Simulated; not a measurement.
# Calculated records

```json
{"subject": "Simulated STM of W(110)-(2x1)-Cl, hollow site", "lattice_ang": [[5.4733, 0.0, 0.0], [0.9122, 2.5801, 0.0], [0.0, 0.0, 25.9259]], "atoms": [["W", 0.0, 0.0, 0.3279], ["W", 0.5, 0.0, 0.3279], ["W", 0.25, 0.5, 0.414], ["W", 0.75, 0.5, 0.414], ["W", 0.0018, 0.0026, 0.501], ["W", 0.4999, 0.0026, 0.502], ["W", 0.2456, 0.4914, 0.588], ["W", 0.7595, 0.5298, 0.5862], ["Cl", 0.4445, 0.8079, 0.6605]], "method": "plane-wave DFT, PBE, built-in PAW; Tersoff-Hamann images (and 1 further level or step)", "program": "unnamed code", "settings_of_one_run": "cutoff 420 eV, 12×24×1 k-mesh, Fermi-Dirac occupations, smearing width 0.05 eV, surface W(110)-(2x1)-Cl, hollow site, biases (-0.05, -0.4, -1.2, 0.05, 0.4, 1.2) V, heights (3, 5) Å", "cost": "4 runs, 39 min in all on 4 threads of Arm Neoverse N1, shared host (the runs of this entry)", "notes": "This run has no spin polarisation although its electron count is odd. The program’s warnings: xc potential rough in thin density. Windows of 0.1 eV or less hold few states of the mesh, so their images are sensitive to sampling. The in-plane cell was held at the value typed in, not relaxed. Spin-orbit coupling is left out, which matters for the bands of elements this heavy.", "results": {"work_function": "4.20 eV", "filled_states_sample_bias_minus_0p05_v_setpoint_the_mean_density_at_3_a": "corrugation 0.76 Å, highest over Cl", "filled_states_sample_bias_minus_0p05_v_setpoint_the_mean_density_at_5_a": "corrugation 0.51 Å, highest over Cl", "filled_states_sample_bias_minus_0p4_v_setpoint_the_mean_density_at_3_a": "corrugation 0.86 Å, highest over Cl", "filled_states_sample_bias_minus_0p4_v_setpoint_the_mean_density_at_5_a": "corrugation 0.52 Å, highest over Cl", "filled_states_sample_bias_minus_1p2_v_setpoint_the_mean_density_at_3_a": "corrugation 0.77 Å, highest over Cl", "filled_states_sample_bias_minus_1p2_v_setpoint_the_mean_density_at_5_a": "corrugation 0.48 Å, highest over Cl", "empty_states_sample_bias_plus_0p05_v_setpoint_the_mean_density_at_3_a": "corrugation 1.1 Å, highest over Cl", "empty_states_sample_bias_plus_0p05_v_setpoint_the_mean_density_at_5_a": "corrugation 0.81 Å, highest over Cl", "empty_states_sample_bias_plus_0p4_v_setpoint_the_mean_density_at_3_a": "corrugation 0.94 Å, highest over Cl", "empty_states_sample_bias_plus_0p4_v_setpoint_the_mean_density_at_5_a": "corrugation 0.57 Å, highest over Cl", "empty_states_sample_bias_plus_1p2_v_setpoint_the_mean_density_at_3_a": "corrugation 0.81 Å, highest over Cl", "empty_states_sample_bias_plus_1p2_v_setpoint_the_mean_density_at_5_a": "corrugation 0.36 Å, highest over Cl"}}
```

[Logs are printed without paths, hosts, clocks, repeated set-up lines and the standing remarks that a program may print on its own settings, such as how far it seeks lower states.]

[Hosts, paths, dates, database ids (printed as entryN), source tags and the programs' standing remarks are cut or masked in the printed files.]
